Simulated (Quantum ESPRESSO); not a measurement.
# 1T-SnS2, 1 layer, rectangular cell, stepped through strain along the first axis, part 3 of 7

What law, if any, do the results for 1T-SnS2, 1 layer, rectangular cell follow against strain along the first axis?

Quantum ESPRESSO 7.5; plane-wave DFT, PBE, GBRV ultrasoft pseudopotentials.

So far. Step 2 (Variable-cell relaxation of the reference):  The last row is no step: it is a fresh SCF in the final cell with a new plane-wave basis, +9 meV from the row before. Step 3 (Relaxation with pw.x, -4 %): The relaxation lowers the energy by 3 meV an atom.

## (4) Self-consistent run, -4 %

The self-consistent run of this member.

m0.scf.in

```
&control
  prefix = 'm0.scf'
  outdir = './out'
  pseudo_dir = './pseudo'
  calculation = 'scf'
  tprnfor = .true.
/
&system
  ibrav = 0
  nat = 6
  ntyp = 2
  ecutwfc = 40
  ecutrho = 200
  occupations = 'smearing'
  smearing = 'fd'
  degauss = 0.002
  nbnd = 30
/
&electrons
  conv_thr = 1e-09
  mixing_beta = 0.4
  electron_maxstep = 120
  mixing_mode = 'plain'
/
ATOMIC_SPECIES
  S   32.0600  s_pbe_v1.4.uspp.F.UPF
  Sn  118.7100  sn_pbe_v1.4.uspp.F.UPF
CELL_PARAMETERS angstrom
  3.53191386336000 0.00000000000000 0.00000000000000
  0.00000000000000 6.37218144800000 0.00000000000000
  0.00000000000000 0.00000000000000 16.81516684300000
ATOMIC_POSITIONS crystal
  S   0.500000000000 0.167795985200 0.410114308800
  S   0.000000000100 0.667795998000 0.410114330300
  Sn  0.000000000000 0.000000000000 0.500000000000
  Sn  0.500000000000 0.500000000000 0.500000000000
  S   0.000000000000 0.332204002000 0.589885669700
  S   0.500000000000 0.832204014800 0.589885691200
K_POINTS automatic
  8 4 1 0 0 0
```

The run is started by

```console
> OMP_NUM_THREADS=1 mpirun -n 4 pw.x -nk 2 -in m0.scf.in > m0.scf.out
```

What it wrote:

```text
[banner, memory and clock lines left out]
Program PWSCF v.7.5 starts
[citation notice left out]

[...]
Message from routine setup:
[...]
bravais-lattice index     =            0
     lattice parameter (alat)  =       6.6743  a.u.
     unit-cell volume          =    2553.8537 (a.u.)^3
     number of atoms/cell      =            6
     number of atomic types    =            2
     number of electrons       =        52.00
     number of Kohn-Sham states=           30
     kinetic-energy cutoff     =      40.0000  Ry
     charge density cutoff     =     200.0000  Ry
     scf convergence threshold =      1.0E-09
     mixing beta               =       0.4000
     number of iterations used =            8  plain     mixing
     Exchange-correlation=  SLA  PW   PBX  PBC
                           (   1   4   3   4   0   0   0)

[...]
PseudoPot. # 1 for S  read from file:
     ./pseudo/s_pbe_v1.4.uspp.F.UPF
     Pseudo is Ultrasoft + core correction, Zval =  6.0
     Generated by new atomic code, or converted to UPF format
     Using radial grid of  907 points,  6 beta functions with:
                l(1) =   0
                l(2) =   0
                l(3) =   1
                l(4) =   1
                l(5) =   2
                l(6) =   2
     Q(r) pseudized with  8 coefficients,  rinner =    1.300   1.300   1.300
                                                       1.300   1.300

     PseudoPot. # 2 for Sn read from file:
     ./pseudo/sn_pbe_v1.4.uspp.F.UPF
     Pseudo is Ultrasoft + core correction, Zval = 14.0
     Generated by new atomic code, or converted to UPF format
     Using radial grid of  891 points,  6 beta functions with:
                l(1) =   0
                l(2) =   0
                l(3) =   1
                l(4) =   1
                l(5) =   2
                l(6) =   2
     Q(r) pseudized with  8 coefficients,  rinner =    1.350   1.350   1.350
                                                       1.350   1.350

     atomic species   valence    mass     pseudopotential
     S                 6.00    32.06000     S ( 1.00)
     Sn               14.00   118.71000     Sn( 1.00)

      4 Sym. Ops., with inversion, found

[...]
number of k points=    15  Fermi-Dirac smearing, width (Ry)=  0.0020
[...]
Dense  grid:   121807 G-vectors     FFT dimensions: (  32,  60, 144)

     Smooth grid:    87357 G-vectors     FFT dimensions: (  27,  50, 128)

     Initial potential from superposition of free atoms

     starting charge      49.9998, renormalised to      52.0000

     negative rho (up, down):  2.788E-04 0.000E+00
     Starting wfcs are   34 randomized atomic wfcs

     per-process dynamical memory:    70.2 Mb

     Self-consistent Calculation

     iteration #  1     ecut=    40.00 Ry     beta= 0.40
     Davidson diagonalization with overlap
     ethr =  1.00E-02,  avg # of iterations =  3.0

     negative rho (up, down):  8.769E-06 0.000E+00

     total energy              =    -414.79772378 Ry
     estimated scf accuracy    <       1.06138319 Ry

     iteration #  2     ecut=    40.00 Ry     beta= 0.40
[...]
negative rho (up, down):  6.616E-07 0.000E+00

[...]
total energy              =    -415.00149105 Ry
     estimated scf accuracy    <       0.17167741 Ry

     iteration #  3     ecut=    40.00 Ry     beta= 0.40
[...]
negative rho (up, down):  1.411E-06 0.000E+00

[...]
total energy              =    -415.02127359 Ry
     estimated scf accuracy    <       0.01903153 Ry

     iteration #  4     ecut=    40.00 Ry     beta= 0.40
[...]
negative rho (up, down):  3.492E-05 0.000E+00

[...]
total energy              =    -415.02407990 Ry
     estimated scf accuracy    <       0.00483113 Ry

     iteration #  5     ecut=    40.00 Ry     beta= 0.40
[...]
negative rho (up, down):  4.751E-05 0.000E+00

[...]
total energy              =    -415.02490723 Ry
     estimated scf accuracy    <       0.00324714 Ry

     iteration #  6     ecut=    40.00 Ry     beta= 0.40
[...]
negative rho (up, down):  5.923E-05 0.000E+00

[...]
total energy              =    -415.02531387 Ry
     estimated scf accuracy    <       0.00013189 Ry

[...]
iteration # 12     ecut=    40.00 Ry     beta= 0.40
[...]
negative rho (up, down):  7.017E-05 0.000E+00

[...]
total energy              =    -415.02541399 Ry
     estimated scf accuracy    <       0.00000010 Ry

     iteration # 13     ecut=    40.00 Ry     beta= 0.40
[...]
negative rho (up, down):  7.044E-05 0.000E+00

[...]
total energy              =    -415.02541399 Ry
     estimated scf accuracy    <       0.00000001 Ry

     iteration # 14     ecut=    40.00 Ry     beta= 0.40
[...]
negative rho (up, down):  7.061E-05 0.000E+00

[...]
total energy              =    -415.02541400 Ry
     estimated scf accuracy    <          5.6E-09 Ry

     iteration # 15     ecut=    40.00 Ry     beta= 0.40
[...]
negative rho (up, down):  7.086E-05 0.000E+00

[...]
End of self-consistent calculation

          k = 0.0000 0.0000 0.0000 ( 10911 PWs)   bands (ev):

   -22.8931 -22.8236 -22.7991 -22.7721 -22.7609 -22.7566 -22.7358 -22.7254
   -22.7103 -22.6965 -15.5796 -13.8428 -13.7177 -13.1933  -8.8026  -7.1274
    -6.4683  -4.2669  -3.8674  -3.0971  -2.6383  -2.4462  -2.2370  -2.0974
    -2.0504  -1.8640  -0.2314   0.6300   2.0003   3.0743

          k = 0.0000 0.1386 0.0000 ( 10936 PWs)   bands (ev):

   -22.8817 -22.8321 -22.7893 -22.7666 -22.7613 -22.7485 -22.7363 -22.7333
   -22.7192 -22.7051 -15.4077 -14.2117 -13.7173 -13.1577  -8.3490  -7.1603
    -6.0806  -4.2972  -3.6979  -3.6589  -2.9924  -2.6871  -2.6255  -2.6249
    -1.9941  -1.7943   0.0625   1.1080   2.9054   3.1607

[...]
the Fermi energy is    -1.1461 ev

!    total energy              =    -415.02541400 Ry
     estimated scf accuracy    <          4.0E-10 Ry
     smearing contrib. (-TS)   =      -0.00000000 Ry
     internal energy E=F+TS    =    -415.02541400 Ry

     The total energy is F=E-TS. E is the sum of the following terms:
     one-electron contribution =   -1411.43316831 Ry
     hartree contribution      =     719.87040489 Ry
     xc contribution           =    -119.96065726 Ry
     ewald contribution        =     396.49800668 Ry

     convergence has been achieved in  15 iterations

     negative rho (up, down):  7.086E-05 0.000E+00

     Forces acting on atoms (cartesian axes, Ry/au):

     atom    1 type  1   force =     0.00000000    0.00016075    0.00014990
     atom    2 type  1   force =     0.00000000    0.00016040    0.00014970
     atom    3 type  2   force =     0.00000000    0.00000000    0.00000000
     atom    4 type  2   force =     0.00000000    0.00000000    0.00000000
     atom    5 type  1   force =    -0.00000000   -0.00016040   -0.00014970
     atom    6 type  1   force =     0.00000000   -0.00016075   -0.00014990

     Total force =     0.000439     Total SCF correction =     0.000061
     SCF correction compared to forces is large: reduce conv_thr to get better values

[...]
```

Run time: 54 s. Hardware: 4 MPI ranks of Arm Neoverse V1, shared host; peak memory 0.75 GiB.

Read from the output:

* free energy: -5646.7084 eV
* Fermi energy: -1.146 eV
* valence top, on the run's zero: -1.794 eV
* conduction bottom, on the run's zero: -0.5250 eV
* gap by band count: 1.269 eV

## (5) Electrostatic potential, -4 %

plot_num = 11 writes the bare and Hartree potential, from which vacuum levels or, in a crystal, the mean potential are read.

m0.pot.in

```
&inputpp
  prefix = 'm0.scf'
  outdir = './out'
  filplot = 'm0.pot.dat'
  plot_num = 11
/
```

The run is started by

```console
> OMP_NUM_THREADS=1 mpirun -n 4 pp.x -in m0.pot.in > m0.pot.out
```

What it wrote:

```text
[banner, memory and clock lines left out]
Program POST-PROC v.7.5 starts

          URL

     ./out/m0.scf.save/

     IMPORTANT: XC functional enforced from input :
     Exchange-correlation= PBE
                           (   1   4   3   4   0   0   0)
     Any further DFT definition will be discarded
     Please, verify this is what you really want

     negative rho (up, down):  7.086E-05 0.000E+00

     Calling punch_plot, plot_num =  11
     Writing data to file  m0.pot.dat
     Message from routine chdens:
     namelist plot not found or invalid, exiting
```

The job ended after 1.2 s (4 MPI ranks; peak memory 0.13 GiB; 4.4 s of CPU time).

This step gave:

```
slope of the potential above                                          : 7.17e-5 eV/Å
upper vacuum line continued to the top atoms, over the valence top    : 6.485 eV
slope of the potential below                                          : -5.22e-5 eV/Å
lower vacuum line continued to the bottom atoms, over the valence top : 6.485 eV
vacuum level at the upper face over the valence top of the mesh       : 6.485 eV
vacuum level at the lower face over the valence top of the mesh       : 6.485 eV
```

Electrostatic potential energy of an electron; zero at the highest filled level of the SCF mesh. Table of potential energy, planar mean by z:

```
z (Å)  potential energy, planar mean (eV)
  0.0                                6.49
  0.5                                6.49
  1.0                                6.49
  1.5                                6.49
  2.0                                6.49
  2.5                                6.49
  3.0                                6.48
  3.5                                6.48
  4.0                                6.48
  4.5                                6.46
  5.0                                6.38
  5.5                                5.97
  6.0                                4.01
  6.5                               -3.73
  7.0                               -9.01
  7.5                               -4.71
  8.0                               -9.46
  8.5                               -12.6
  9.0                               -6.89
  9.5                               -6.17
 10.0                               -8.52
 10.5                              0.0680
 11.0                                5.10
 11.5                                6.20
 12.0                                6.43
 12.5                                6.47
 13.0                                6.48
 13.5                                6.48
 14.0                                6.49
 14.5                                6.49
 15.0                                6.49
 15.5                                6.49
 16.0                                6.49
 16.5                                6.49
```

(Part 3 of 7 ends here.)

[Logs are printed without paths, hosts, clocks, repeated set-up lines and the standing remarks that a program may print on its own settings, such as how far it seeks lower states.]

[Hosts, paths, dates, database ids (printed as entryN), source tags and the programs' standing remarks are cut or masked in the printed files.]

[Maps of the electrostatic potential energy from the unnamed code leave out the sawtooth potential of an applied field or a dipole correction, so their vacuum need not be flat; planar profiles and work functions include it.]
